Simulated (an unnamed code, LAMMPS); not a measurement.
# Liquid (Cs,Na,K)Cl at 1200 K (62 atoms): cost and accuracy of settings, part 2 of 2

Aim: see how far forces, energy, pressure and gap of liquid (Cs,Na,K)Cl at 1200 K (62 atoms) move when the settings change, and what each change costs. A setting counts as converged where the r.m.s. difference of forces stays under 1 % of the r.m.s. force.

unnamed code; Kohn-Sham DFT, PBE, PAW (set soft_2), plane waves.

The cell: 12 Cs, 10 Na, 9 K and 31 Cl. The starting topology of bonds comes from the classical model. The ion parameters were fitted for water, not for melts. Only the Γ point is sampled in the main run, in a cell whose shortest periodic width is 14 Å. No spin–orbit coupling is included.

So far. Step 7 (Charge +1 (smearing 0.025 eV, spin polarised)): Forces differ from the reference by 44 meV/Å r.m.s., 10 % of their size. It took 4.5 times the reference's time (shared host, so rough). The charged cell sits on a uniform background, and 7 levels, counted over both spins, are partly filled, with a moment of 0.81 μB; smearing, self-interaction or a start without moments can each leave the charge so.

## Step 9: K-mesh 2×2×2

A denser mesh tests the sampling of the Brillouin zone.

This step: Kohn-Sham DFT, PBE, PAW (set soft_2), plane waves (unnamed code).

Contents of input.yaml:

```yaml
crystal:
  lattice:
    - [13.6986, 0.0, 0.0]
    - [0.0, 13.6986, 0.0]
    - [0.0, 0.0, 13.6986]
  atoms:
    [... the 62 atom lines of step 3 ...]
kpoints:
  mp_grid: { grid: [2, 2, 2] }
hamiltonian:
  xc: pbe
scf:
  occupations: { method: gaussian, width: 0.05 }
output:
  forces: true
  stress: true
  populations: true
  dos:
    method: { smearing: { sigma: 0.1 } }
    de: 0.1
    projected: { site_lists: { Cl: [Cl], Cs: [Cs], K: [K], Na: [Na] } }
  eigenvalues: true
```

Run with:

```console
dft run input.yaml --threads 4 --pin off --max-ram 8192MiB --backend cpu --events-out ev --progress --plain --runs-dir out
```

Wall time 3.6 min (4 threads of Arm Neoverse V2, shared host); peak memory 6.4 GiB; 14 min of CPU time.

The program notes that it cut back its work space to fit the memory limit.

Forces differ from the reference by 0.51 meV/Å r.m.s., 0.12 % of their size, well within a tolerance of 1 %; the energy by -0.32 meV/atom. It took 3.6 min and 7 cycles; the reference's time can't be set against it, since the two runs asked for unlike analyses.

## Step 10: Cutoff 600 eV

The basis is enlarged, to see how much basis error the reference still holds. It goes from 420 to 600 eV.

input.yaml, the sections that differ from step 9:

```yaml
kpoints:
  mp_grid: { grid: [1, 1, 1] }
output:
  forces: true
  stress: true
  populations: true
  dos:
    method: { smearing: { sigma: 0.15 } }
    de: 0.1
    projected: { site_lists: { Cl: [Cl], Cs: [Cs], K: [K], Na: [Na] } }
  eigenvalues: true
basis:
  ecutwfc: "600 eV"
# crystal, hamiltonian, scf: as in step 9
```

The job ended after 39 s (4 threads; peak memory 4.3 GiB; 2.5 min of CPU time).

Forces differ from the reference by 0.061 meV/Å r.m.s., 0.015 % of their size, well within a tolerance of 1 %; the energy by -0.20 meV/atom. It took 39 s and 7 cycles; the reference's time can't be set against it, since the two runs asked for unlike analyses.

## Step 11: Functional r2SCAN (500 eV)

The meta-GGA r2SCAN uses the kinetic energy density as well as the density and its gradient. Besides, the cutoff goes from 420 to 500 eV.

This step: Kohn-Sham DFT, r2SCAN, PAW (set soft_2), plane waves (unnamed code).

Edit input.yaml of step 10 so:

```diff
@@ -10,3 +10,3 @@
 hamiltonian:
-  xc: pbe
+  xc: r2scan
 scf:
@@ -22,3 +22 @@
   eigenvalues: true
-basis:
-  ecutwfc: "600 eV"
```

It took 60 s on 4 threads; peak memory 5.8 GiB; 3.9 min of CPU time.

Forces differ from the reference by 36 meV/Å r.m.s., 8.4 % of their size; the pressure by -0.33 GPa and the gap by +0.61 eV. It took 60 s and 8 cycles; the reference's time can't be set against it, since the two runs asked for unlike analyses.

## Step 12: Another try, on a changed input

The input is spoilt on purpose; the run shows how that looks.

This step: Kohn-Sham DFT, PBE, PAW (set soft_2), plane waves (unnamed code).

Contents of input.yaml:

```yaml
crystal:
  lattice:
    - [13.6986, 0.0, 0.0]
    - [0.0, 13.6986, 0.0]
    - [0.0, 0.0, 13.6986]
  atoms:
    [... the 62 atom lines of step 3 ...]
kpoints:
  Mp_grid: { grid: [1, 1, 1] }
hamiltonian:
  xc: pbe
scf:
  occupations: { method: gaussian, width: 0.05 }
  max_iter: 60
output:
  forces: true
```

Elapsed: 0.02 s, on 4 threads; peak memory 0.021 GiB.

The run ended with an error.

The program's message: “Error: YAML parse error: error: line 70 column 3: unknown field `Mp_grid`, expected one of mp_grid, list, band_path, initial_grid, further_shifts”

The fault in the input: a misspelt key (kpoints.mp_grid = "Mp_grid"). The fix is to spell the key as the program knows it.

## Step 13: What each setting buys

Each row is set against the plane-wave reference (Kohn-Sham DFT, PBE, PAW (set soft_2), plane waves; r.m.s. force component 0.424 eV/Å). Energies are set beside the reference only for runs with its functional, potentials and electron count. The program adds a Pulay correction for the finite basis to its stress, so pressure follows the cutoff otherwise than in a code without one. Times are for 4 threads of Arm Neoverse V2, shared host. The reference's time includes grids, which some other runs skip.

```
                                          run  Δ force, r.m.s. (meV/Å)  share of r.m.s. force (%)  Δ energy (meV/atom)  Δ pressure (GPa)  Δ gap (eV)  cycles     time  host memory (GiB)
                                    reference                        -                          -                    -                 -           -       7     23 s                2.6
                        support functions low                    0.486                      0.115               -0.259            0.0041     -0.0015      11     99 s                3.1
                                cutoff 350 eV                    0.116                     0.0274                 1.07                 0           0       7     17 s                2.1
                     support functions medium                    0.481                      0.114               -0.259            0.0043     -9.0e-4      13  1.8 min                3.1
charge +1 (smearing 0.025 eV, spin polarised)                     43.8                       10.3                    -                 -           -      41  1.7 min                4.3
                              functional RPBE                     42.9                       10.1                    -             0.918      0.0878       7     21 s                2.6
                                 k-mesh 2×2×2                    0.512                      0.121               -0.320           -0.0034      0.0013       7  3.6 min                6.4
                                cutoff 600 eV                    0.061                     0.0145               -0.201                 0      1.0e-4       7     39 s                4.3
                   functional r2SCAN (500 eV)                     35.6                       8.40                    -            -0.329       0.610       8     60 s                5.8
```

## Step 14: The reference in detail

With the settings judged, the reference run is read for its physics.

Length of the force by element:

```csv
element,coordination,atoms,mean length of the force (eV/Å),spread,least,most
Cl,all,31,0.583,0.352,0.132,1.63
Cs,all,12,1.02,0.480,0.377,2.21
K,all,9,0.469,0.250,0.0881,0.782
Na,all,10,0.314,0.165,0.0933,0.589
```

Intrinsic-atomic-orbital charges by element:

| element | coordination | atoms | mean charge (e) | spread | least | most |
| --- | --- | --- | --- | --- | --- | --- |
| Cl | all | 31 | -0.796 | 0.0252 | -0.831 | -0.737 |
| Cs | all | 12 | 0.851 | 0.0127 | 0.832 | 0.869 |
| K | all | 9 | 0.793 | 0.0158 | 0.766 | 0.814 |
| Na | all | 10 | 0.734 | 0.0157 | 0.712 | 0.771 |

States in the cell by windows of 1 eV, zero at the Fermi level; the larger projections on atomic orbitals stand beside the total:

```csv
from (eV),to (eV),total,Cl p,Cs p,Cs s,Na s
-10,-9,7.5,0.3,7.2,0.0,0.0
-9,-8,55.0,1.6,52.7,0.1,0.1
-8,-7,9.5,0.3,9.1,0.0,0.0
-7,-5,0.0,0.0,0.0,0.0,0.0
-5,-4,1.0,0.9,0.0,0.0,0.1
-4,-3,73.1,68.8,0.6,0.7,1.4
-3,-2,106.0,101.8,1.5,0.6,0.3
-2,-1,5.9,5.7,0.1,0.0,0.0
-1,1,0.0,0.0,0.0,0.0,0.0
1,2,2.0,0.0,0.0,0.7,0.5
2,3,12.1,0.8,0.1,2.9,3.3
3,4,32.6,1.4,0.1,5.6,5.9
4,5,59.6,1.1,0.1,5.0,3.8
```

The curve was stored every 0.10 eV, coarse against its broadening of 0.08 eV, so these counts are rough.

Between -26 and -10 eV lie 200 more states.

The stored curve holds about 458 of the 496 electrons; the rest, give or take the few that broadening carries across the Fermi level, lie in deeper levels below its range.

The levels nearest the highest filled one (over half full), pooled over k-points and spins:

| level less the highest filled one (eV) | occupation |
| --- | --- |
| -0.550 | 2 |
| -0.484 | 2 |
| -0.457 | 2 |
| -0.348 | 2 |
| -0.136 | 2 |
| 0 | 2 |
| 3.21 | 0 |
| 4.02 | 0 |
| 4.06 | 0 |
| 4.31 | 0 |
| 4.39 | 0 |
| 4.49 | 0 |

Valence density in the bc plane at fractional x = 0.247, with atoms of Cs and Na and K and Cl within 0.2 Å of it. It is the smooth field of the valence electrons, not physical close to the nuclei.

Ten steps, logarithmic in the rise over the least value, from '0' (0.00 × 1e0 e/Å³) to '9' (9.77 × 1e0 e/Å³), each cell a mean:
```
000000000000013553354310000002577763100
112221000000012454454210000002577763100
123443100000011244442100000001245531000
013332101123321111110000000000001100000
001111012355542100000000000000000000000
000000012456653100112211000000000000000
000000001345532101244443100000000000000
000000001122211012455554210000000000000
000012211000000002355553200000000000000
000012210000000001233332100000000000000
000001100000000000001111100000000011100
000000000000000000000012332210000234320
000000000013310000000134555421001234321
000000000169962000000135546531000112110
011110000269962000000134555421000000000
233321100013310000000012333210000000001
355543100011110000000000000000000000012
455543211234432100000000000000000111112
234432111356565310000000000000001111111
111110001455465310000000000000000111100
000000001245553210000000000000000000000
000000000012221100000000000000000000000
000000000000000122221000000000000000000
000000000000002345543200000000244431000
```
Columns run along b (13.7 Å), rows up along c (13.7 Å). Atoms in or near the plane, at fractional coordinates: Cs at (0.45, 0.96), Na at (0.30, 0.41), K at (0.83, 0.95), Cl at (0.31, 0.19), Cl at (0.64, 0.43).

Electrostatic potential energy in the bc plane at fractional x = 0.247, with atoms of Cs and Na and K and Cl within 0.2 Å of it. With pseudopotentials it is smooth inside the atoms' cores, unlike the true potential.

Values in eV, 13 rows by 16 columns, each cell a mean:
```
  4   2   3   5   5   2 -19 -21 -14   4   6   4 -14 -27  -9   5
  1  -7   0   5   6   5  -3 -10  -1   5   6   5  -1  -9   0   4
  4   2   4   4 -14  -6   5   4   3   5   6   6   5   4   5   5
  6   5   5   5  -9  -3   5  -2 -14  -6   4   6   6   5   6   6
  5   3   1   3   6   6   5  -7 -22 -13   3   6   6   5   5   6
  4   3   1   2   4   5   5   3   0   3   6   6   6   3   2   3
  4   5   4   3   0   1   5   6   7   2  -8   4   6   1  -7   0
  4   4   4   1 -20 -17   3   6   7  -9 -26  -4   7   4   2   3
 -7 -10   1   3  -3  -2   5   6   7   6   3   6   7   7   6   3
-16 -21  -2   5  -3  -4   6   7   7   6   6   5   6   7   6   3
  1  -1   4   4 -21 -24   3   6   6   6   5   4   5   6   6   5
  6   5   6   6   2   1   5   4   5   6   5   5   5   5   6   6
  6   5   5   6   6   4  -7 -13  -3   5   6   4   0  -5   2   6
```
Columns run along b (13.7 Å; values clipped at the 3rd and 97th percentile), rows up along c (13.7 Å). Atoms in or near the plane, at fractional coordinates: Cs at (0.45, 0.96), Na at (0.30, 0.41), K at (0.83, 0.95), Cl at (0.31, 0.19), Cl at (0.64, 0.43).

Mean intrinsic-atomic-orbital charges: Cl -0.80, Cs +0.85, K +0.79, Na +0.73 e. The largest share in the top eV of filled states is Cl p (98 % of the projected weight), and in the lowest eV of empty states Na s (35 % of the projected weight).

## Step 15: Local order

These statistics describe the geometry on which the runs were made.

Density 2.12 g/cm³, 41.46 Å³ an atom.

g(r), total and by pair (bins of 0.2 Å):

```
r (Å)  total  Cl-Cl  Cl-Cs  Cl-Na  Cl-K  Cs-Cs  Cs-Na
 2.50   0.16   0.00   0.00   0.99  0.00   0.00   0.00
 2.70   0.86   0.00   0.36   4.92  0.00   0.00   0.00
 2.90   1.83   0.00   0.99   5.08  5.58   0.00   0.00
 3.10   1.60   0.00   3.69   2.75  3.08   0.00   0.00
 3.30   1.09   0.00   2.33   1.22  2.71   0.00   0.77
 3.50   1.22   0.00   3.16   1.06  1.54   1.15   0.00
 3.70   1.24   0.91   2.03   0.97  1.07   0.00   1.82
 3.90   1.50   1.96   1.61   0.65  1.44   0.92   1.08
 4.10   0.85   1.64   0.49   0.59  0.23   0.81   0.49
 4.30   0.89   1.50   0.75   0.18  0.20   0.78   1.85
 4.50   0.69   1.05   0.27   0.32  0.36   1.44   1.72
 4.70   0.96   1.45   0.37   0.45  0.16   1.29   2.31
 4.90   0.93   1.95   0.47   0.13  0.46   0.57   0.72
 5.10   0.90   1.55   0.42   0.51  0.00   1.10   0.67
 5.30   0.87   1.14   0.39   0.59  0.91   2.05   1.21
 5.50   0.91   0.64   1.08   0.76  0.73   0.93   1.40
 5.70   1.19   1.44   0.77   1.22  1.12   0.88   0.52
 5.90   0.96   0.49   0.87   1.59  0.53   1.22   2.23
 6.10   1.09   1.43   0.96   1.06  0.69   0.76   1.15
 6.30   1.08   0.86   0.69   1.50  2.04   1.07   1.29
 6.50   0.96   0.66   1.17   1.34  0.69   1.69   0.99
 6.70   1.05   0.66   1.52   1.40  1.47   0.31   0.76
```

Bonds by pair of elements; cutoffs follow the first minimum of g(r), held within bounds set by covalent radii, and pairs that aren't listed don't count as bonded:

| pair A-B | cutoff (Å) | bonds | mean length (Å) | spread (Å) | shortest (Å) | B about A | A about B |
| --- | --- | --- | --- | --- | --- | --- | --- |
| Cl-Cs | 4.05 | 60 | 3.44 | 0.32 | 2.76 | 1.94 | 5 |
| Cl-Na | 3.43 | 38 | 2.91 | 0.204 | 2.56 | 1.23 | 3.8 |
| Cl-K | 3.57 | 34 | 3.12 | 0.199 | 2.81 | 1.10 | 3.78 |

The cutoffs for Cl-Cs, Cl-Na and Cl-K fall short of the minimum of g(r), so counts run low and odd coordinations can be artefacts.

How many atoms have how many bonded neighbours:

```
element  mean  2  3   4   5  6  7
     Cl  4.26  1  6  11  10  3  0
     Cs     5  0  1   2   6  2  1
      K  3.78  0  4   3   2  0  0
     Na   3.8  0  3   6   1  0  0
```

A closer look about Cs10, which bears the longest force: 13 atoms, nearest first, numbered in the order of the input, with positions taken from that point.

```csv
atom,x,y,z,distance (Å),bonds,intrinsic-atomic-orbital charge (e),Fx,Fy,Fz (eV/Å)
Cs10,0.00,0.00,0.00,0.00,4,0.86,-1.13,1.09,1.56
Cl61,1.61,-1.28,-1.85,2.76,5,-0.82,0.20,-0.88,-1.36
Cl35,1.80,-1.19,2.72,3.48,5,-0.81,0.20,0.16,-0.28
Cl49,-2.77,-2.21,-0.61,3.60,4,-0.78,0.06,0.08,-0.42
Cl56,-1.52,0.46,3.57,3.90,4,-0.80,-0.62,0.50,-0.19
Na22,-1.16,-2.61,-2.77,3.97,5,0.72,0.07,-0.32,0.11
Cl34,1.79,3.43,1.89,4.30,4,-0.80,0.48,-0.66,0.43
Na14,0.61,0.68,-4.25,4.35,4,0.73,0.07,0.14,0.05
Cl62,1.37,3.56,-2.32,4.46,4,-0.79,-0.02,-0.06,-0.27
K31,-1.00,3.37,2.76,4.47,4,0.77,0.02,0.05,-0.27
Cs3,0.10,-4.40,1.45,4.64,5,0.84,-0.21,0.85,-0.09
K28,-3.92,-1.90,2.15,4.86,4,0.79,-0.06,0.67,-0.14
Na16,2.11,1.37,4.20,4.90,4,0.73,0.12,0.05,-0.16
```

The column of bonds counts only the pairs Cl-Cs within 4.05 Å, Cl-Na within 3.43 Å, Cl-K within 3.57 Å; other neighbours, such as metal atoms beside each other in a compound, aren't counted, and periodic images can show an atom twice.

## Step 16: Outcome

```json
{"free energy per atom": "-2101.9878 eV/atom", "pressure": "0.4394 GPa", "r.m.s. force component": "0.4238 eV/Å", "gap (highest filled to lowest empty level)": "3.206 eV", "wall time of the 9 DFT runs": "11 min"}
```

In words: Tightening the reference moves its forces by 0.015 % with a cutoff of 600 eV and 0.12 % with the k-mesh 2×2×2, within the tolerance. Of the other numerical variants, cutoff 350 eV (0.027 %), support functions medium (0.11 %) and support functions low (0.11 %) stay within 1 % of the reference. Among the changes of functional, dispersion, potentials or spin set against this reference, functional RPBE moves the forces most, by 43 meV/Å r.m.s. (10 %). At 62 atoms the fastest of the runs at a preset level, support functions low, takes roughly 4.3 times the time of plane waves (whose run also made extra analyses, so the like-for-like ratio is larger), in 11 SCF cycles against 7. Differences between support functions and plane waves include what basis error the plane-wave run still has.

In the run with charge +1 (smearing 0.025 eV, spin polarised): the moment of 0.81 μB falls short of a whole electron because smearing spreads the odd electron over both spins. In the reference run: the highest filled and lowest empty levels differ by 3.21 eV (at Γ alone); a semilocal functional tends to put such gaps too low. In a disordered cell it changes from sample to sample and from frame to frame.

**Limits.** The force components of 0.42 eV/Å r.m.s. hold both thermal displacement and the mismatch between the potential that made the cell and DFT. The pressure of a single frame lacks the kinetic term. Charged cells carry a uniform neutralising background, with no correction for images.

[Logs are printed without paths, hosts, clocks, repeated set-up lines and the standing remarks that a program may print on its own settings, such as how far it seeks lower states.]

[Hosts, paths, dates, database ids (printed as entryN), source tags and the programs' standing remarks are cut or masked in the printed files.]
